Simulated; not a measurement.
Below: the electronic bands of W wire along [111], 7 atoms a period.

Level of theory: DFT PBE, plane waves, PAW; bands of a perfect wire; PAW set soft_1. Run with cutoff 420 eV, 1×1×30 k-mesh, smearing width 0.05 eV, PAW set soft 1. The program's warnings: xc potential rough in thin density. Spin-orbit coupling is left out.

The electronic bands at the labelled points (eV, zero at the Fermi level):

| point | band 46 | band 47 | band 48 | band 49 | band 50 | band 51 | band 52 | band 53 |
| --- | --- | --- | --- | --- | --- | --- | --- | --- |
| Γ | -0.94 | -0.28 | -0.28 | 0.05 | 0.23 | 0.26 | 0.31 | 1.03 |
| halfway | -0.89 | -0.69 | -0.66 | -0.59 | -0.12 | -0.11 | 0.60 | 0.74 |
| Z | 0.01 | 0.02 | 0.02 | 0.54 | 0.78 | 1.50 | 1.51 | 1.82 |

What are the main numbers here, and why do they look so?

An even count of 98 valence electrons could fill 49 bands, but bands overlap in energy here, so the system is a metal. Of the bands kept, 8 cross the Fermi level on this path.

The run (SCF, bands and DOS, PBE, W, 7 atoms, k-mesh 1×1×30, cutoff 420 eV) took 28 s on 4 threads of Arm Neoverse V1, shared host.

[Hosts, paths, dates, database ids (printed as entryN), source tags and the programs' standing remarks are cut or masked in the printed files.]
